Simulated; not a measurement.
# Zr2CCl2 MXene bilayer (AB) in a perpendicular field

What dipole does a perpendicular field induce in the Zr2CCl2 MXene bilayer (AB)? A positive field points along +c.

Main program and level: unnamed code; plane-wave DFT, PBE-D3(BJ), built-in PAW, in the first sound run; inputs show where later runs differ.

Report form: the programs' logs are mostly left out.

**1. The starting structure**

The cell holds 10 atoms: 4 Cl, 4 Zr and 2 C. Cell: a = 3.289 Å, b = 3.289 Å, c = 61.766 Å, α = 90.0°, β = 90.0°, γ = 120.0°. Regions: layer 1: Zr2CCl2 MXene, 5 atoms (2 Cl, 2 Zr and 1 C); layer 2: Zr2CCl2 MXene, 5 atoms (2 Cl, 2 Zr and 1 C). Vacuum lies along c.

**2. Relaxation**

The starting cell is a guess, so the in-plane lattice and the atoms are relaxed first, with the slab cut off from its images along the normal.

Contents of input.yaml:

```yaml
crystal:
  lattice:
    - [3.289, 0.0, 0.0]
    - [-1.6445, 2.848357553, 0.0]
    - [0.0, 0.0, 61.7656770306]
  atoms:
    - { symbol: Cl, position: [0.3333333333, 0.6666666667, 0.3756131417] }
    - { symbol: Zr, position: [0.6666666667, 0.3333333333, 0.4042482603] }
    - { symbol: C, position: [0.0, 0.0, 0.4252591491] }
    - { symbol: Zr, position: [0.3333333333, 0.6666666667, 0.4462700379] }
    - { symbol: Cl, position: [0.6666666667, 0.3333333333, 0.4749051565] }
    - { symbol: Cl, position: [0.6666666667, 0.3333333333, 0.5250948435] }
    - { symbol: Zr, position: [0.0, 0.0, 0.5537299621] }
    - { symbol: C, position: [0.3333333333, 0.6666666667, 0.5747408509] }
    - { symbol: Zr, position: [0.6666666667, 0.3333333333, 0.5957517397] }
    - { symbol: Cl, position: [0.0, 0.0, 0.6243868583] }
  periodic: [true, true, false]
kpoints:
  mp_grid: { grid: [12, 12, 1] }
hamiltonian:
  xc: pbe
  dispersion: d3bj
scf:
  occupations: { method: fermi_dirac, width: 0.05 }
  convergence: { dr2_threshold: 1.0e-09 }
relax:
  f_tol: 0.004
  max_steps: 90
  cell: {}
output:
  write_potential: true
  write_density: true
  volumetric_format: npy
```

Launch:

```console
dft run input.yaml --threads 8 --pin off --max-ram 12288MiB --backend cpu --events-out ev --progress --plain --runs-dir out
```

Wall time 58 s (8 threads of AMD EPYC 7R32 (Zen 2), shared host); peak memory 2.2 GiB; 7.1 min of CPU time.

The steps of the relaxation:

```csv
step,energy less that of the first step (eV),largest force component (eV/Å),volume (Å³)
1,0.0000,1.6057,578.64
2,-0.2939,2.0968,622.96
3,-0.5454,0.2709,614.66
4,-0.5572,0.0246,619.55
5,-0.5576,0.0147,621.36
6,-0.5576,0.0014,621.31
7*,-0.5653,0.0018,621.31
8,-0.5653,0.0007,621.61
9*,-0.5653,0.0007,621.61
```

Relaxation steps marked * repeat the geometry before them on a plane-wave basis chosen anew for their cell, so energy and pressure can jump there.

Forces are held to the 12 operations that the run works with; a distortion that breaks them can't arise in this run.

```csv
cell as run,before,after,change
a (Å),3.289,3.409,+3.6 %
b (Å),3.289,3.409,+3.6 %
```

The atoms that moved most (Å, along periodic axes as changes of fractional coordinates times the final cell, across vacuum about the mean position):

```csv
atom,dx,dy,dz,length
Zr7,0.000,0.000,0.193,0.193
Zr4,0.000,0.000,-0.193,0.193
Cl5,0.000,0.000,-0.176,0.176
Cl6,0.000,0.000,0.176,0.176
C8,0.000,0.000,0.092,0.092
C3,0.000,0.000,-0.092,0.092
Cl1,0.000,0.000,-0.013,0.013
Cl10,0.000,0.000,0.013,0.013
```

This step gave:

```yaml
energy_at_zero_smearing: -21573.3670 eV
```

The lattice constant a goes from 3.289 to 3.409 Å.

**3. Single point, field 0, start network**

A sawtooth potential applies the field, turning back in the middle of the vacuum. With the dipole correction the typed value is the field outside the slab. The induced dipole is small, so the SCF threshold is tight.

The cell differs from the one that the last finished run ended in (c 61.766 → 33.392 Å).

Contents of input.yaml:

```yaml
crystal:
  lattice:
    - [3.4089361831, 0.0, 0.0]
    - [-1.7044680915, 2.9522253344, 0.0]
    - [0.0, 0.0, 33.3915587387]
  atoms:
    - { symbol: Cl, position: [0.3333333333, 0.6666666667, 0.2695291966] }
    - { symbol: Zr, position: [0.6666666667, 0.3333333333, 0.323164927] }
    - { symbol: C, position: [0.0, 0.0, 0.358988921] }
    - { symbol: Zr, position: [0.3333333333, 0.6666666667, 0.3948305599] }
    - { symbol: Cl, position: [0.6666666667, 0.3333333333, 0.4483005985] }
    - { symbol: Cl, position: [0.6666666667, 0.3333333333, 0.5516994015] }
    - { symbol: Zr, position: [0.0, 0.0, 0.6051694401] }
    - { symbol: C, position: [0.3333333333, 0.6666666667, 0.641011079] }
    - { symbol: Zr, position: [0.6666666667, 0.3333333333, 0.676835073] }
    - { symbol: Cl, position: [0.0, 0.0, 0.7304708034] }
kpoints:
  mp_grid: { grid: [18, 18, 1] }
  band_path:
    path: [[0, 0, 0], [0.5, 0, 0], [0.33333333, 0.33333333, 0], [0, 0, 0]]
    npoints: 16
hamiltonian:
  xc: pbe
  dispersion: d3bj
scf:
  occupations: { method: fermi_dirac, width: 0.02585 }
  convergence: { dr2_threshold: 1.0e-10 }
efield:
  axis: 3
  dipole_correction: true
  ramp_position: 0.97
  ramp_width: 0.06
  amplitude: 0
output:
  dos: { projected: true, e_range: [-6, 5] }
  bader: true
  write_potential: true
  write_density: true
  volumetric_format: npy
  elf: true
```

Run time: 26 s. Hardware: 8 threads; peak memory 1.6 GiB.

This step gave:

```yaml
energy_at_zero_smearing: -21573.3687 eV
work_function_upper_face: 4.197 eV
dipole_along_the_normal: -2.43e-7 e·Å
```

Running mean over a fixed 2.5 Å (it still follows the layers) of the planar mean; the ramp of the sawtooth is left out. The electron's electrostatic potential energy less the Fermi level by z:

z (Å), electron's electrostatic potential energy less the Fermi level (eV) and a bar from the least value:
```
        4        4.2 ##############################
        5        4.2 ##############################
        6        4.2 ##############################
        7        3.8 #############################
        8       -0.2 ######################
        9       -4.2 ##############
       10       -9.8 ###
       11      -10.6 ##
       12      -11.5 
       13      -10.5 ##
       14       -9.8 ###
       15       -4.1 ##############
       16       -0.2 ######################
       17        1.4 #########################
       18       -2.5 #################
       19       -8.1 ######
       20      -10.1 ###
       21      -11.3 
       22      -11.1 #
       23      -10.0 ###
       24       -6.8 #########
       25       -1.8 ###################
       26        2.7 ###########################
       27        4.1 ##############################
       28        4.2 ##############################
       29        4.2 ##############################
       30        4.2 ##############################
```

The density of states has structure finer than the step of the table below, so its rows give means over 0.25 eV, whole bins alone (the curve runs from -6 to 1.83 eV). Peaks (eV: height): -5.560: 21.1, -5.420: 18.8, -4.540: 17.6, -3.880: 14.5, -3.570: 16.8, -3.440: 21.7, -3.080: 20.0.

The density of states by energy, zero at the Fermi level; means over each step:

```csv
energy (eV),density of states (states/eV a cell)
-5.75,11.6
-5.50,13.7
-5.25,8.26
-5.00,7.75
-4.75,10.3
-4.50,9.02
-4.25,2.87
-4.00,4.80
-3.75,8.65
-3.50,12.3
-3.25,10.2
-3.00,10.2
-2.75,0.856
-2.50,0
-2.25,0.262
-2.00,1.34
-1.75,1.58
-1.50,1.81
-1.25,2.05
-1.00,2.45
-0.75,2.78
-0.50,1.73
-0.25,1.14
0.00,2.94
0.25,3.25
0.50,2.96
0.75,3.08
1.00,2.48
1.25,2.24
1.50,2.31
```

Projected DOS per atom over height of the atomic layer and energy from the Fermi level. Layers: Cl Zr C Zr Cl Cl Zr C Zr Cl from below.

Ten even steps from '_' (0.00 states/eV) to '@' (2.98 states/eV), each cell a mean:
```
__::__::____::__::__
__..__..____..__..__
__..__..____..__..__
__::__::____::__::__
__::__::____::__::__
__..__..____..__..__
__..__..____..__..__
__..__..____..__..__
__..__..____..__..__
__..__..____..__..__
__..__..____..__..__
____________________
____________________
..::##::....::##::..
__--@@--....--@@--__
..::**::....::**::..
....::__....__::....
==______----______==
##..__..####..__..##
==____..****..____==
@@..__..****..__..@@
**..__..####..__..**
```
Columns: height of the atomic layer (Å) from 9 to 24.4 (not evenly spaced); rows upwards: energy from the Fermi level (eV) from -5.96 to 1.78.

Electronic bands along the path, in eV, zero at the Fermi level:

```csv
point,band 39,band 40,band 41,band 42,band 43,band 44,band 45,band 46
Γ,-2.75,-2.75,-0.05,-0.05,-0.05,-0.05,0.40,0.46
halfway,-3.00,-2.99,-1.35,-1.33,0.92,1.00,1.08,1.09
M,-2.84,-2.83,-2.24,-2.22,2.13,2.15,2.80,2.81
halfway,-3.06,-3.05,-1.13,-1.10,1.61,1.62,2.15,2.20
K,-3.05,-3.05,0.47,0.47,0.84,0.89,0.89,0.96
halfway,-3.29,-3.28,-0.82,-0.75,-0.07,-0.06,1.73,1.87
Γ,-2.75,-2.75,-0.05,-0.05,-0.05,-0.05,0.40,0.46
```

Valence density in the ca plane at fractional y = 0.667, with atoms of Cl and Zr and C within 0.2 Å of it. It is the smooth field of the valence electrons, not physical close to the nuclei.

Ten steps, logarithmic in the rise over the least value, from '0' (0.0 e/Å³) to '9' (3.9 e/Å³), each cell a mean:
```
00000000000001223334555555433345553210124555
00000000000000122234565555433345554210124555
00000000000001334434455554444344543210123454
00000000000013566654334445677543332100012333
00000000000025788764333346999853221000001222
00000000000135775875333347999963211000000111
00000000000135777864333347999853211000001111
00000000000024677754333445798643321100012222
00000000000012455543444444555444443100123444
```
Columns run along c (16.0 Å, from fractional 0.10 to 0.58 of the cell), rows up along a (3.4 Å). Atoms in or near the plane, at fractional coordinates: Cl at (0.27, 0.33), Zr at (0.39, 0.33).

Electrostatic potential energy in the ca plane at fractional y = 0.667, with atoms of Cl and Zr and C within 0.2 Å of it. With pseudopotentials it is smooth inside the atoms' cores, unlike the true potential.

Ten even steps from '0' (-49 eV) to '9' (8 eV), each cell a mean:
```
99999999999999999999998777789998899889999999
99999999999999999999998766789999999888999999
99999999999999999999998877889888889999999999
99999999999999999987688888898754578999999999
99999999999999999851148999998510047899999999
99999999999999999720017999997300016899999999
99999999999999999830027999997300027899999999
99999999999999999974468888998631268999999999
99999999999999999998888888899877788999999999
```
Columns run along c (16.0 Å, from fractional 0.06 to 0.54 of the cell; values clipped at the 3rd and 97th percentile), rows up along a (3.4 Å). Atoms in or near the plane, at fractional coordinates: Cl at (0.27, 0.33), Zr at (0.39, 0.33).

ELF in the ca plane at fractional y = 0.667, with atoms of Cl and Zr and C within 0.2 Å of it. It is the smooth field of the valence electrons, not physical close to the nuclei.

Ten even steps from '0' (0.00) to '9' (0.88), each cell a mean:
```
00000000000000000122320122257642126898740026
00000000000000000000100233257752126899840026
00000000000000001356641112256421114788630015
00000000000000025899995111243246521455310002
00000000000000147999898412331588871111000000
00000000000000258995488522322771583000000000
00000000000000258997688522322685782000000000
00000000000000136999997211332378841232100001
00000000000000013688873111245323213677520013
```
Columns run along c (16.0 Å, from fractional 0.06 to 0.54 of the cell), rows up along a (3.4 Å). Atoms in or near the plane, at fractional coordinates: Cl at (0.27, 0.33), Zr at (0.39, 0.33).

The work function of the upper face is 4.20 eV.

**4. Atoms held, field 0.03 V/Å**

Changes to input.yaml since step 3:

```diff
@@ -32,6 +32,4 @@
   ramp_width: 0.06
-  amplitude: 0
+  amplitude: 0.03
 output:
-  dos: { projected: true, e_range: [-6, 5] }
-  bader: true
   write_potential: true
@@ -39,2 +37 @@
   volumetric_format: npy
-  elf: true
```

It took 25 s on 8 threads; peak memory 1.5 GiB; 3.2 min of CPU time.

The dipole is 0.0277 e·Å.

**5. Atoms held, field -0.03 V/Å**

Changes to input.yaml since step 4:

```diff
@@ -32,3 +32,3 @@
   ramp_width: 0.06
-  amplitude: 0.03
+  amplitude: -0.03
 output:
```

Wall time 25 s (8 threads); peak memory 1.5 GiB.

The dipole is -0.0277 e·Å.

**6. Single point, field 0.15 V/Å**

Changes to input.yaml since step 5:

```diff
@@ -30,5 +30,5 @@
   dipole_correction: true
-  ramp_position: 0.97
-  ramp_width: 0.06
-  amplitude: -0.03
+  ramp_position: 0.9617
+  ramp_width: 0.0767
+  amplitude: 0.15
 output:
```

It took 24 s on 8 threads; peak memory 1.5 GiB; 3 min of CPU time.

The dipole is 0.139 e·Å.

**7. Single point, field 0.25 V/Å**

Changes to input.yaml since step 6:

```diff
@@ -32,3 +32,3 @@
   ramp_width: 0.0767
-  amplitude: 0.15
+  amplitude: 0.25
 output:
```

Run time: 26 s. Hardware: 8 threads; peak memory 1.5 GiB.

The dipole is 0.231 e·Å.

**8. Atoms held, field -0.25 V/Å**

Changes to input.yaml since step 7:

```diff
@@ -32,4 +32,6 @@
   ramp_width: 0.0767
-  amplitude: 0.25
+  amplitude: -0.25
 output:
+  dos: { projected: true, e_range: [-6, 5] }
+  bader: true
   write_potential: true
@@ -37 +39,2 @@
   volumetric_format: npy
+  elf: true
```

The job ended after 36 s (8 threads; peak memory 1.6 GiB; 4.6 min of CPU time).

The dipole is -0.231 e·Å.

**9. Response, atoms held**

This step: plane-wave DFT, PBE-D3(BJ), built-in PAW; response to a field along the normal, atoms held.

The dipoles give the slope, and the difference of two potentials shows where the field is screened.

This step gave:

* equivalent conductor thickness p/(ε₀AE): 16.61 Å
* distance between the outer atoms: 15.39 Å

Dipole of the cell against applied field:

```csv
applied field (V/Å),dipole of the cell (e·Å)
-0.250,-0.231
-0.030,-0.0277
0.000,-2.4e-7
0.030,0.0277
0.150,0.139
0.250,0.231
```

Local field over the applied field, running mean. From the potentials at -0.03 and 0.03 V/Å; running mean over 2.5 Å. Local field over applied field against z:

```csv
z (Å),local field over applied field
4.5,1.000
5.0,0.999
5.5,0.995
6.0,0.984
6.5,0.952
7.0,0.871
7.5,0.732
8.0,0.563
8.5,0.396
9.0,0.264
9.5,0.175
10.0,0.125
10.5,0.101
11.0,0.0789
11.5,0.0423
12.0,0.0117
12.5,0.00283
13.0,1.7e-4
13.5,-2.1e-4
14.0,5.3e-4
14.5,-5.1e-4
15.0,-0.00234
15.5,-0.00283
16.0,-0.00315
16.5,-0.00359
17.0,-0.00351
17.5,-0.00303
18.0,-0.00277
18.5,-0.00203
19.0,-6.8e-5
19.5,4.7e-4
20.0,-3.7e-4
20.5,6.0e-4
21.0,0.00375
21.5,0.0163
22.0,0.0508
22.5,0.0847
23.0,0.105
23.5,0.134
24.0,0.191
24.5,0.289
25.0,0.430
25.5,0.600
26.0,0.766
26.5,0.894
27.0,0.962
27.5,0.988
28.0,0.996
28.5,0.999
29.0,1.000
```

Electrons, planar mean, per unit field. Induced electron density against z:

```csv
z (Å),induced electron density (e/Å³ per V/Å)
5,5.2e-6
6,6.5e-5
7,6.5e-4
8,0.00351
9,9.9e-4
10,-7.2e-4
11,8.9e-4
12,1.7e-4
13,-1.2e-4
14,5.5e-5
15,9.3e-6
16,8.1e-6
17,-3.0e-6
18,-1.8e-5
19,2.1e-5
20,-3.1e-5
21,2.3e-5
22,-1.5e-4
23,-8.4e-4
24,1.3e-4
25,-0.00322
26,-0.00146
27,-1.6e-4
28,-1.4e-5
29,-1.1e-6
```

By hand: between -0.03 and 0.03 V/Å the dipole changes by 0.05543 e·Å, a slope of 0.9238 e·Å²/V. A perfect conductor of thickness t has p = ε₀AEt, so t = 180.95 × 0.9238 / 10.064 = 16.61 Å (e/ε₀ = 180.95 V·Å, A in Å²).

The induced dipole is that of a conductor 16.61 Å thick.

**10. Field on, atoms free, field 0.1 V/Å**

This step: plane-wave DFT, PBE-D3(BJ), built-in PAW.

Now the atoms may follow the field. A weak field makes forces of meV/Å to tens of meV/Å, so the force tolerance is set well below the usual one.

Changes to input.yaml since step 8:

```diff
@@ -17,6 +17,3 @@
 kpoints:
-  mp_grid: { grid: [18, 18, 1] }
-  band_path:
-    path: [[0, 0, 0], [0.5, 0, 0], [0.33333333, 0.33333333, 0], [0, 0, 0]]
-    npoints: 16
+  mp_grid: { grid: [12, 12, 1] }
 hamiltonian:
@@ -32,6 +29,7 @@
   ramp_width: 0.0767
-  amplitude: -0.25
+  amplitude: 0.1
+relax:
+  f_tol: 0.001
+  max_steps: 60
 output:
-  dos: { projected: true, e_range: [-6, 5] }
-  bader: true
   write_potential: true
@@ -39,2 +37 @@
   volumetric_format: npy
-  elf: true
```

Elapsed: 30 s, on 8 threads; peak memory 1.2 GiB.

Hardly anything moved in the relaxation; the energy changed by under 0.2 meV an atom.

This step gave:

```yaml
energy_at_zero_smearing: -21573.3747 eV
dipole_along_the_normal: 0.09303 e·Å
```

The relaxation took 6 steps and lowered the energy by 5.1e-5 eV; the largest force on the free atoms ends at 8.6e-4 eV/Å.

The dipole is 0.0930 e·Å.

**11. Field on, atoms free, field -0.1 V/Å**

The opposite sign, again from the field-free geometry; the difference of the two cancels what relaxes without a field.

Changes to input.yaml since step 10:

```diff
@@ -29,3 +29,3 @@
   ramp_width: 0.0767
-  amplitude: 0.1
+  amplitude: -0.1
 relax:
```

The job ended after 28 s (8 threads; peak memory 1.2 GiB; 3.4 min of CPU time).

No atom moved by 0.005 Å in the relaxation.

Numbers from this step:

```
dipole along the normal : -0.09303 e·Å
```

The relaxation took 6 steps and lowered the energy by 5.1e-5 eV; the largest force on the free atoms ends at 8.6e-4 eV/Å.

The dipole is -0.0930 e·Å.

**12. Response, atoms relaxed**

This step: plane-wave DFT, PBE-D3(BJ), built-in PAW; response to a field along the normal, atoms relaxed.

The same analysis on the two relaxed runs holds the ionic part too; their mesh is coarser, so small differences from the held value can come from that.

Numbers from this step:

```yaml
equivalent_conductor_thickness_p_eps_0ae: 16.73 Å
```

Dipole of the cell against applied field:

```csv
applied field (V/Å),dipole of the cell (e·Å)
-0.1000,-0.0930
0.1000,0.0930
```

Local field over the applied field, running mean. From the potentials at -0.1 and 0.1 V/Å; running mean over 2.5 Å. The local field over applied field by z:

```csv
z (Å),local field over applied field
4.5,1.000
5.0,0.999
5.5,0.995
6.0,0.982
6.5,0.941
7.0,0.808
7.5,0.690
8.0,0.619
8.5,0.480
9.0,0.328
9.5,0.216
10.0,0.0732
10.5,-0.0161
11.0,-0.0431
11.5,-0.0276
12.0,-0.00104
12.5,0.0453
13.0,0.0190
13.5,0.00275
14.0,-0.0150
14.5,0.00497
15.0,0.0236
15.5,0.0173
16.0,0.0154
16.5,0.0135
17.0,0.0139
17.5,0.0157
18.0,0.0186
18.5,0.0216
19.0,-9.6e-4
19.5,-0.0139
20.0,0.00566
20.5,0.0273
21.0,0.0393
21.5,-0.0117
22.0,-0.0268
22.5,-0.0483
23.0,-0.00243
23.5,0.106
24.0,0.236
24.5,0.355
25.0,0.521
25.5,0.636
26.0,0.706
26.5,0.847
27.0,0.954
27.5,0.986
28.0,0.996
28.5,0.999
29.0,1.000
```

The induced electron density oscillates, so the rows of the table below give means over windows of 1 Å about each position, cut where the curve ends. Its maxima inside the range that stand out by 2 % of the span (Å: e/Å³ per V/Å): 8.3: 0.0116, 11.3: 0.00917, 13.7: 0.00352, 20.6: 0.00207, 23.3: 0.0125. Its minima: 10.1: -0.0125, 12.8: -0.00207, 19.7: -0.00352, 22.1: -0.00917, 25.1: -0.0116.

Electrons, planar mean, per unit field. The induced electron density by z; means over each step:

```csv
z (Å),induced electron density (e/Å³ per V/Å)
5,6.9e-6
6,8.8e-5
7,9.9e-4
8,0.00738
9,9.3e-4
10,-0.0109
11,0.00359
12,0.00182
13,-5.1e-4
14,0.00210
15,7.3e-5
16,-1.5e-4
17,6.6e-5
18,1.0e-4
19,-9.4e-4
20,-0.00144
21,4.7e-4
22,-0.00565
23,0.00713
24,0.00537
25,-0.00783
26,-0.00245
27,-2.3e-4
28,-1.9e-5
29,-2.1e-6
```

The induced dipole is that of a conductor 16.73 Å thick.

(Part 1 of 2 ends here.)

[Logs are printed without paths, hosts, clocks, repeated set-up lines and the standing remarks that a program may print on its own settings, such as how far it seeks lower states.]

[Hosts, paths, dates, database ids (printed as entryN), source tags and the programs' standing remarks are cut or masked in the printed files.]

[Maps of the electrostatic potential energy from the program leave out the sawtooth potential of an applied field or a dipole correction, so their vacuum need not be flat; planar profiles and work functions include it.]

[The density of states shown here was stored with 400 of the rows of the run's finer table, so its peaks can read low, often by over a quarter, or be missed, and its means over a window can be off by a tenth or more.]
